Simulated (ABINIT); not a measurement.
# Excitons of AlN (P6_3mc): kernels and approximations, part 2 of 3

Aim: the absorption spectrum of AlN (P6_3mc) with electron-hole interaction, and what each part of the kernel does.

ABINIT 10.8.3; PBE and many-body steps on it, plane waves. Known limits of the many-body steps: not at the basis limit; bindings not settled in the k mesh.

So far. Step 4 (Self-energy, 6×6×4 mesh, 121 bands, screening to 179.6 …): The gap on the mesh goes from 4.22 eV to 5.57 eV, a correction of +1.35 eV. Step 5 (Excitons): The lowest state lies at 5.040 eV, 0.533 eV under the direct gap.

The database entry behind the starting cell differs from later determinations by our own check (inner coordinate u about 0.002 short), so it need not match the best structure at ambient conditions.

## Step 6: Triplet (no exchange term)

Level of this step: Bethe-Salpeter equation on PBE with a scissors shift, plane waves, norm-conserving pseudopotentials (ABINIT).

Contents of run.abi:

```
acell 3*1.0 Angstrom
rprim 
  3.113000000011 -0.000000000003 0.000000000000
  -1.556500000003 2.695937081992 0.000000000000
  0.000000000000 0.000000000000 4.981000000000
ntypat 2
znucl 13 7
natom 4
typat 1 1 2 2
xred 
  0.333333333333 0.666666666667 0.000000000000
  0.666666666667 0.333333333333 0.500000000000
  0.333333333333 0.666666666667 0.380000000000
  0.666666666667 0.333333333333 0.880000000000
pp_dirpath "pseudos"
pseudos "Al.upf, N.upf"
ecut 36
ngkpt 6 6 4
nshiftk 1
shiftk 0 0 0
kptopt 1
chksymbreak 0
istwfk *1
occopt 1
irdwfk 1
optdriver 99
bs_calctype 1
mbpt_sciss 1.353 eV
bs_loband 4
nband 10
bs_exchange_term 0
bs_coulomb_term 11
bs_coupling 0
bs_algorithm 1
bs_freq_mesh 0 10 0.1 eV
zcut 0.15 eV
ecuteps 4
ecutwfn 18
inclvkb 2
irdscr 1
indata_prefix "in"
outdata_prefix "out"
tmpdata_prefix "tmp"
```

On the command line:

```
$ OMP_NUM_THREADS=1 mpirun -n 8 abinit run.abi > log
```

Numbers of over 12 decimals in the logs are rounded to 6 here.

The log of the run:

```text
.Version 10.8.3 of ABINIT. v10.8.2 released Aug 2026.

 Symmetries : space group P6_3 m c (#186); Bravais hP (primitive hexag.)
[... echo of the input left out ...]
== DATASET  1 ==================================================================
-   mpi_nproc: 8, omp_nthreads: 1 (-1 if OMP is not activated)

--- !DatasetInfo
iteration_state: {dtset: 1, }
dimensions: {natom: 4, nkpt: 21, mband: 10, nsppol: 1, nspinor: 1, nspden: 1, mpw: 1061, }
cutoff_energies: {ecut:  18.0, pawecutdg:  -1.0, }
electrons: {nelect:   1.60000000E+01, charge:   0.00000000E+00, occopt:   1.00000000E+00, tsmear:   1.00000000E-02, }

 Exciton: Calculation of dielectric properties by solving the Bethe-Salpeter equation
 in frequency domain and reciprocal space on a transitions basis set.
 Based on a program developed by L. Reining, V. Olevano, F. Sottile,
 S. Albrecht, and G. Onida. Incorporated in ABINIT by M. Giantomassi.

.Using double precision arithmetic ; gwpc =  8

[... cell and pseudopotentials left out ...]
--------------------------------------------------------------------------------

 ==== K-mesh for the wavefunctions ====
 Number of points in the irreducible wedge :    21
[... list of points left out ...]
 Together with 12 symmetry operations and time-reversal symmetry
 yields   144 points in the full Brillouin Zone.

 ==== Q-mesh for the screening function ====
 Number of points in the irreducible wedge :    21
[... list of points left out ...]
 Together with 12 symmetry operations and time-reversal symmetry
 yields   144 points in the full Brillouin Zone.

 vcoul_init : cutoff-mode = AUXILIARY_FUNCTION
 q-points for optical limit:   1
     1)      0.000010    0.000020    0.000030
 setmesh: FFT mesh size selected  =    18x   18x   30
[...]
q = (  0.000000  0.000000  1.498082) [r.l.u.]
 Number of electrons calculated from density =   15.9910; Expected =   16.0000
 average of density, n =  0.056686
 r_s =    1.6149
 omega_plasma =   22.9664 [eV]

. Writing resonant excitonic Hamiltonian on file out_BSR; file size=   0.02 [Gb].
 Direct diagonalization of the resonant excitonic Hamiltonian, Matrix size= 1440
. Using LAPACK sequential version.
 Excitonic eigenvalues in eV up to n=   32
   5.01966   5.19332   5.19373   5.83712   5.83800   6.19085   6.19343   6.25064
   6.28099   6.28109   6.44776   6.44869   6.51144   6.51418   6.53548   6.53781
   6.54131   6.54155   6.54460   6.56724   6.61002   6.69165   6.69325   6.73933
   6.73944   6.77206   6.77287   6.81018   6.82712   6.82772   6.83089   6.95171

 First excitonic eigenvalue=    5.02 [eV]
 Last  excitonic eigenvalue=   13.49 [eV]

 GW  direct gap       5.57  0.00 [eV]
 EXC direct gap       5.02  0.00 [eV]
 EXC binding energy   0.55  0.00 [eV]

 Excitonic eigenvalues up to the GW energy gap [eV]
  1 (  5.02  0.00)
  2 (  5.19  0.00)
  3 (  5.19  0.00)

 Macroscopic dielectric function:
 omega [eV] <KS_RPA_nlf>  <GW_RPA_nlf>  <BSE>
   0.0000   3.1154   0.0000   2.7831   0.0000   3.1239   0.0000
   0.1000   3.1158   0.0013   2.7833   0.0007   3.1243   0.0013
   0.2000   3.1170   0.0025   2.7840   0.0015   3.1256   0.0025
[...]
0.8000   3.1426   0.0104   2.7988   0.0060   3.1512   0.0104
   0.9000   3.1500   0.0118   2.8030   0.0068   3.1585   0.0118

 Writing KS-RPA macroscopic dielectric function without local fields to file: out_RPA_NLF_MDF
 Writing GW-RPA macroscopic dielectric function without local fields to file: out_GW_NLF_MDF
 Writing EXC Macroscopic dielectric function to file: out_EXC_MDF

== END DATASET(S) ==============================================================
================================================================================

 -outvars: echo values of variables after computation  --------
           etotal      0.0000000000E+00
            nband          10
             nkpt          21
          spgroup         186
 [... the other variables as echoed above ...]

 Calculation completed.
```

Run time: 59 s. Hardware: 8 MPI ranks of Arm Neoverse N1, shared host; peak memory 0.76 GiB.

The lowest triplet lies at 5.020 eV; without spin-orbit coupling triplets are dark, so no spectrum is read.

## Step 7: Beyond Tamm-Dancoff

Changes to run.abi since step 6:

```diff
@@ -28,7 +28,7 @@
 mbpt_sciss 1.353 eV
-bs_loband 4
+bs_loband 5
 nband 10
-bs_exchange_term 0
+bs_exchange_term 1
 bs_coulomb_term 11
-bs_coupling 0
+bs_coupling 1
 bs_algorithm 1
```

The log of the run:

```text
.Version 10.8.3 of ABINIT. v10.8.2 released Aug 2026.

 Symmetries : space group P6_3 m c (#186); Bravais hP (primitive hexag.)
[... echo of the input left out ...]
== DATASET  1 ==================================================================
-   mpi_nproc: 8, omp_nthreads: 1 (-1 if OMP is not activated)

--- !DatasetInfo
iteration_state: {dtset: 1, }
dimensions: {natom: 4, nkpt: 21, mband: 10, nsppol: 1, nspinor: 1, nspden: 1, mpw: 1061, }
cutoff_energies: {ecut:  18.0, pawecutdg:  -1.0, }
electrons: {nelect:   1.60000000E+01, charge:   0.00000000E+00, occopt:   1.00000000E+00, tsmear:   1.00000000E-02, }

 Exciton: Calculation of dielectric properties by solving the Bethe-Salpeter equation
 in frequency domain and reciprocal space on a transitions basis set.
 Based on a program developed by L. Reining, V. Olevano, F. Sottile,
 S. Albrecht, and G. Onida. Incorporated in ABINIT by M. Giantomassi.

.Using double precision arithmetic ; gwpc =  8

[... cell and pseudopotentials left out ...]
--------------------------------------------------------------------------------

 ==== K-mesh for the wavefunctions ====
 Number of points in the irreducible wedge :    21
[... list of points left out ...]
 Together with 12 symmetry operations and time-reversal symmetry
 yields   144 points in the full Brillouin Zone.

 ==== Q-mesh for the screening function ====
 Number of points in the irreducible wedge :    21
[... list of points left out ...]
 Together with 12 symmetry operations and time-reversal symmetry
 yields   144 points in the full Brillouin Zone.

 vcoul_init : cutoff-mode = AUXILIARY_FUNCTION
 q-points for optical limit:   1
     1)      0.000010    0.000020    0.000030
 setmesh: FFT mesh size selected  =    18x   18x   30
[...]
q = (  0.810828  0.000000  0.000000) [r.l.u.]
 q = (  0.000000  0.810828  0.000000) [r.l.u.]
 q = (  0.000000  0.000000  1.498082) [r.l.u.]
 q = (  0.936264 -0.468132  0.000000) [r.l.u.]
 q = ( -0.000000  0.810828  0.000000) [r.l.u.]
 q = (  0.000000  0.000000  1.498082) [r.l.u.]
 Number of electrons calculated from density =   15.9910; Expected =   16.0000
 average of density, n =  0.056686
 r_s =    1.6149
 omega_plasma =   22.9664 [eV]

. Writing resonant excitonic Hamiltonian on file out_BSR; file size=   0.01 [Gb].
. Writing coupling excitonic Hamiltonian on file out_BSC; file size=   0.01 [Gb].
. Direct diagonalization of the full excitonic Hamiltonian, Matrix size= 2304
. Using LAPACK sequential version to solve FHv = ev with H positive definite.
 First excitonic eigenvalue:    5.04 [eV].
 Last  excitonic eigenvalue:   13.48 [eV].

 GW  direct gap       5.57  0.00 [eV]
 EXC direct gap       5.04  0.00 [eV]
 EXC binding energy   0.53  0.00 [eV]

 Excitonic eigenvalues up to the GW energy gap [eV]
*** (  5.04  0.00)
*** (  5.21  0.00)
*** (  5.21  0.00)

 Macroscopic dielectric function:
 omega [eV] <KS_RPA_nlf>  <GW_RPA_nlf>  <BSE>
   0.0000   3.0326   0.0000   2.7104   0.0000   2.9519  -0.0000
   0.1000   3.0330   0.0012   2.7106   0.0007   2.9523   0.0011
   0.2000   3.0343   0.0025   2.7113   0.0014   2.9534   0.0022
[...]
0.8000   3.0593   0.0102   2.7258   0.0058   2.9758   0.0091
   0.9000   3.0665   0.0115   2.7299   0.0066   2.9823   0.0103

 Writing KS-RPA macroscopic dielectric function without local fields to file: out_RPA_NLF_MDF
 Writing GW-RPA macroscopic dielectric function without local fields to file: out_GW_NLF_MDF
 Writing EXC Macroscopic dielectric function to file: out_EXC_MDF

== END DATASET(S) ==============================================================
================================================================================

 -outvars: echo values of variables after computation  --------
           etotal      0.0000000000E+00
            nband          10
             nkpt          21
          spgroup         186
 [... the other variables as echoed above ...]

 Calculation completed.
```

Wall time 2.6 min (8 MPI ranks); peak memory 0.75 GiB.

This step gave:

```yaml
direct_gap_of_the_transition_levels: 5.573 eV
transitions_in_the_window: 1152
lowest_state: 5.04 eV
binding_of_the_lowest_state_below_the_direct_gap: 0.5330 eV
coulomb_term_of_one_mesh_cell: 0.5335 eV
```

The binding is 1.00 times the screened Coulomb term of one mesh cell (0.53 eV), so it is not shown settled.

The lowest state lies at 5.040 eV, 0.533 eV under the direct gap.

## Step 8: RPA with local fields (no direct term)

Changes to run.abi since step 7:

```diff
@@ -29,8 +29,8 @@
 bs_loband 5
-nband 10
+nband 12
 bs_exchange_term 1
-bs_coulomb_term 11
-bs_coupling 1
-bs_algorithm 1
-bs_freq_mesh 0 10 0.1 eV
+bs_coulomb_term 0
+bs_coupling 0
+bs_algorithm 2
+bs_freq_mesh 0 12 0.1 eV
 zcut 0.15 eV
@@ -40,2 +40,4 @@
 irdscr 1
+bs_haydock_niter 300
+bs_haydock_tol -0.02 0
 indata_prefix "in"
```

The log of the run:

```text
.Version 10.8.3 of ABINIT. v10.8.2 released Aug 2026.

 Symmetries : space group P6_3 m c (#186); Bravais hP (primitive hexag.)
[... echo of the input left out ...]
== DATASET  1 ==================================================================
-   mpi_nproc: 8, omp_nthreads: 1 (-1 if OMP is not activated)

--- !DatasetInfo
iteration_state: {dtset: 1, }
dimensions: {natom: 4, nkpt: 21, mband: 12, nsppol: 1, nspinor: 1, nspden: 1, mpw: 1061, }
cutoff_energies: {ecut:  18.0, pawecutdg:  -1.0, }
[...]
0.1000   3.7106   0.0014   3.3100   0.0008   3.2515   0.0008
   0.2000   3.7120   0.0029   3.3108   0.0017   3.2522   0.0016
[...]
0.8000   3.7409   0.0117   3.3279   0.0069   3.2681   0.0064
   0.9000   3.7492   0.0133   3.3328   0.0078   3.2726   0.0072

== END DATASET(S) ==============================================================
================================================================================

 -outvars: echo values of variables after computation  --------
           etotal      0.0000000000E+00
            nband          12
             nkpt          21
          spgroup         186
 [... the other variables as echoed above ...]

 Calculation completed.
```

Elapsed: 6.1 s, on 8 MPI ranks; peak memory 0.64 GiB.

This step gave:

```yaml
direct_gap_of_the_transition_levels: 5.573 eV
transitions_in_the_window: 2304
```

## Step 9: Dielectric constant by perturbation theory

ε∞ sets how strongly the crystal screens. Perturbation theory gives it with local fields and without a sum over empty bands.

This step: DFT, PBE, linear response to an electric field, plane waves, norm-conserving pseudopotentials.

Contents of run.abi:

```
acell 3*1.0 Angstrom
rprim 
  3.113000000011 -0.000000000003 0.000000000000
  -1.556500000003 2.695937081992 0.000000000000
  0.000000000000 0.000000000000 4.981000000000
ntypat 2
znucl 13 7
natom 4
typat 1 1 2 2
xred 
  0.333333333333 0.666666666667 0.000000000000
  0.666666666667 0.333333333333 0.500000000000
  0.333333333333 0.666666666667 0.380000000000
  0.666666666667 0.333333333333 0.880000000000
pp_dirpath "pseudos"
pseudos "Al.upf, N.upf"
ecut 36
ngkpt 9 9 6
nshiftk 1
shiftk 0 0 0.5
chksymbreak 0
ndtset 3
nband 8
occopt 1
istwfk *1
nstep 60
tolwfr1 1e-18
iscf2 -3
rfelfd2 2
kptopt2 2
getwfk2 1
tolwfr2 1e-18
rfelfd3 3
kptopt3 2
getwfk3 1
getddk3 2
tolvrs3 1e-08
rfdir 1 1 1
nqpt2 1
nqpt3 1
qpt 0 0 0
prtwf3 0
prtden 0
optforces1 0
optstress1 0
kptopt1 1
indata_prefix "in"
outdata_prefix "out"
tmpdata_prefix "tmp"
```

The log of the run:

```text
.Version 10.8.3 of ABINIT. v10.8.2 released Aug 2026.

 DATASET    1 : space group P6_3 m c (#186); Bravais hP (primitive hexag.)
[... echo of the input left out ...]
== DATASET  1 ==================================================================
-   mpi_nproc: 8, omp_nthreads: 1 (-1 if OMP is not activated)

--- !DatasetInfo
iteration_state: {dtset: 1, }
dimensions: {natom: 4, nkpt: 36, mband: 8, nsppol: 1, nspinor: 1, nspden: 1, mpw: 2937, }
cutoff_energies: {ecut:  36.0, pawecutdg:  -1.0, }
[...]
(from electric field response)
   if specified in the inputs, charge neutrality has been imposed
     j1       j2             matrix element
  dir pert dir pert     real part    imaginary part

[...]
2    4   3    6         0.0000000000         0.0000000000
   3    4   3    6        -2.6587547287         0.0000000000

== END DATASET(S) ==============================================================
================================================================================

 -outvars: echo values of variables after computation  --------
          spgroup         186
 [... the other variables as echoed above ...]

 Calculation completed.
```

Wall time 3.2 min (8 MPI ranks); peak memory 0.88 GiB; 26 min of CPU time.

The field response gives a mean ε∞ of 4.47, which the model screening below takes as its input.

## Step 10: Model screening

This step: Bethe-Salpeter equation on PBE with a scissors shift, plane waves, norm-conserving pseudopotentials.

Contents of run.abi:

```
acell 3*1.0 Angstrom
rprim 
  3.113000000011 -0.000000000003 0.000000000000
  -1.556500000003 2.695937081992 0.000000000000
  0.000000000000 0.000000000000 4.981000000000
ntypat 2
znucl 13 7
natom 4
typat 1 1 2 2
xred 
  0.333333333333 0.666666666667 0.000000000000
  0.666666666667 0.333333333333 0.500000000000
  0.333333333333 0.666666666667 0.380000000000
  0.666666666667 0.333333333333 0.880000000000
pp_dirpath "pseudos"
pseudos "Al.upf, N.upf"
ecut 36
ngkpt 6 6 4
nshiftk 1
shiftk 0 0 0
kptopt 1
chksymbreak 0
istwfk *1
occopt 1
irdwfk 1
optdriver 99
bs_calctype 1
mbpt_sciss 1.353 eV
bs_loband 5
nband 12
bs_exchange_term 1
bs_coulomb_term 21
bs_coupling 0
bs_algorithm 2
bs_freq_mesh 0 12 0.1 eV
zcut 0.15 eV
ecuteps 4
ecutwfn 18
inclvkb 2
mdf_epsinf 4.47
irdden 1
bs_haydock_niter 300
bs_haydock_tol -0.02 0
indata_prefix "in"
outdata_prefix "out"
tmpdata_prefix "tmp"
```

The log of the run:

```text
.Version 10.8.3 of ABINIT. v10.8.2 released Aug 2026.

 Symmetries : space group P6_3 m c (#186); Bravais hP (primitive hexag.)
[... echo of the input left out ...]
== DATASET  1 ==================================================================
-   mpi_nproc: 8, omp_nthreads: 1 (-1 if OMP is not activated)

--- !DatasetInfo
iteration_state: {dtset: 1, }
dimensions: {natom: 4, nkpt: 21, mband: 12, nsppol: 1, nspinor: 1, nspden: 1, mpw: 1061, }
cutoff_energies: {ecut:  18.0, pawecutdg:  -1.0, }
[...]
0.1000   3.7106   0.0014   3.3100   0.0008   3.6712   0.0013
   0.2000   3.7120   0.0029   3.3108   0.0017   3.6726   0.0027
[...]
0.8000   3.7409   0.0117   3.3279   0.0069   3.6997   0.0110
   0.9000   3.7492   0.0133   3.3328   0.0078   3.7075   0.0125

== END DATASET(S) ==============================================================
================================================================================

 -outvars: echo values of variables after computation  --------
           etotal      0.0000000000E+00
            nband          12
             nkpt          21
          spgroup         186
 [... the other variables as echoed above ...]

 Calculation completed.
```

Elapsed: 1.7 min, on 8 MPI ranks; peak memory 0.78 GiB.

This step gave:

```
direct gap of the transition levels : 5.573 eV
transitions in the window           : 2304
Coulomb term of one mesh cell       : 0.5026 eV
```

## Step 11: Empty states on the mesh, 6×6×4 mesh, 24 bands

This step: DFT, PBE, plane waves, norm-conserving pseudopotentials.

Changes to run.abi since step 10:

```diff
@@ -19,26 +19,13 @@
 nshiftk 1
-shiftk 0 0 0
-kptopt 1
+shiftk 0.11 0.21 0.31
+kptopt 3
 chksymbreak 0
+iscf -2
+irdden 1
 istwfk *1
-occopt 1
-irdwfk 1
-optdriver 99
-bs_calctype 1
-mbpt_sciss 1.353 eV
-bs_loband 5
-nband 12
-bs_exchange_term 1
-bs_coulomb_term 21
-bs_coupling 0
-bs_algorithm 2
-bs_freq_mesh 0 12 0.1 eV
-zcut 0.15 eV
-ecuteps 4
-ecutwfn 18
-inclvkb 2
-mdf_epsinf 4.47
-irdden 1
-bs_haydock_niter 300
-bs_haydock_tol -0.02 0
+nband 24
+nbdbuf 4
+tolwfr 1e-09
+nstep 60
+prtvol 0
 indata_prefix "in"
```

The log of the run:

```text
.Version 10.8.3 of ABINIT. v10.8.2 released Aug 2026.

 Symmetries : space group P6_3 m c (#186); Bravais hP (primitive hexag.)
[... echo of the input left out ...]
== DATASET  1 ==================================================================
-   mpi_nproc: 8, omp_nthreads: 1 (-1 if OMP is not activated)

--- !DatasetInfo
iteration_state: {dtset: 1, }
dimensions: {natom: 4, nkpt: 144, mband: 24, nsppol: 1, nspinor: 1, nspden: 1, mpw: 2932, }
cutoff_energies: {ecut:  36.0, pawecutdg:  -1.0, }
[...]
-0.35939   -0.28337   -0.02002    0.16024    0.16354    0.18137    0.18812    0.19175
   0.35975    0.44575    0.57856    0.59815    0.60916    0.67002    0.67375    0.67792
   0.71949    0.72756    0.76819    0.84005    0.84804    0.92221    1.01930    1.02751
 prteigrs : prtvol=0 or 1, do not print more k-points.

== END DATASET(S) ==============================================================
================================================================================

 -outvars: echo values of variables after computation  --------
            nband          24
             nkpt         144
          spgroup         186
 [... the other variables as echoed above ...]

 Calculation completed.
```

It took 29 s on 8 MPI ranks; peak memory 0.62 GiB.

This step gave:

- gap: 4.572 eV
- k of the valence top: 0.0183, 0.035, 0.0775
- k of the conduction bottom: 0.0183, 0.035, 0.0775
- least direct gap: 4.572 eV
- k points computed: 144
- lowest point of the top converged band, above the valence top: 17.64 eV

On this mesh the gap is 4.572 eV.

## Step 12: Shifted k mesh (6×6×4)

This step: Bethe-Salpeter equation on PBE with a scissors shift, plane waves, norm-conserving pseudopotentials.

Changes to run.abi since step 11:

```diff
@@ -22,10 +22,23 @@
 chksymbreak 0
-iscf -2
+istwfk *1
+occopt 1
+irdwfk 1
+optdriver 99
+bs_calctype 1
+mbpt_sciss 1.353 eV
+bs_loband 3
+nband 12
+bs_exchange_term 1
+bs_coulomb_term 21
+bs_coupling 0
+bs_algorithm 2
+bs_freq_mesh 0 12 0.1 eV
+zcut 0.15 eV
+ecuteps 3
+ecutwfn 18
+inclvkb 2
+mdf_epsinf 4.47
 irdden 1
-istwfk *1
-nband 24
-nbdbuf 4
-tolwfr 1e-09
-nstep 60
-prtvol 0
+bs_haydock_niter 300
+bs_haydock_tol -0.02 0
 indata_prefix "in"
```

The log of the run:

```text
.Version 10.8.3 of ABINIT. v10.8.2 released Aug 2026.

 Symmetries : space group P6_3 m c (#186); Bravais hP (primitive hexag.)
[... echo of the input left out ...]
== DATASET  1 ==================================================================
-   mpi_nproc: 8, omp_nthreads: 1 (-1 if OMP is not activated)

--- !DatasetInfo
iteration_state: {dtset: 1, }
dimensions: {natom: 4, nkpt: 144, mband: 12, nsppol: 1, nspinor: 1, nspden: 1, mpw: 1049, }
cutoff_energies: {ecut:  18.0, pawecutdg:  -1.0, }
[...]
0.1000   3.8552   0.0014   3.4422   0.0009   3.9393   0.0015
   0.2000   3.8566   0.0029   3.4431   0.0017   3.9408   0.0031
[...]
0.8000   3.8855   0.0117   3.4604   0.0070   3.9719   0.0126
   0.9000   3.8938   0.0133   3.4653   0.0079   3.9808   0.0143

== END DATASET(S) ==============================================================
================================================================================

 -outvars: echo values of variables after computation  --------
           etotal      0.0000000000E+00
            nband          12
             nkpt         144
          spgroup         186
 [... the other variables as echoed above ...]

 Calculation completed.
```

It took 3.6 min on 8 MPI ranks; peak memory 2.2 GiB; 29 min of CPU time.

Numbers from this step:

| Item | Value |
| --- | --- |
| direct gap of the transition levels | 5.924 eV |
| transitions in the window | 3456 |
| Coulomb term of one mesh cell | 0.5026 eV |

[end of part 2 of 3]

[Paths, hosts, dates, memory and timing lines, banners, echoed tables and standing remarks are left out of the program output.]

[Logs are printed without paths, hosts, clocks, repeated set-up lines and the standing remarks that a program may print on its own settings, such as how far it seeks lower states.]

[Runs of the session that timed out or met a known fault of the program may be left out.]

[Hosts, paths, dates, database ids (printed as entryN), source tags and the programs' standing remarks are cut or masked in the printed files.]

[G0W0 gaps are taken among the corrected bands and points alone; a level outside them can change the order at an edge.]

[Where the unnamed code stands beside ABINIT at settings called matched, ABINIT's density can come from a denser mesh and the files from another edition; pairs whose starting gaps differed by over 0.03 eV were left out, so agreement reads better than it is.]
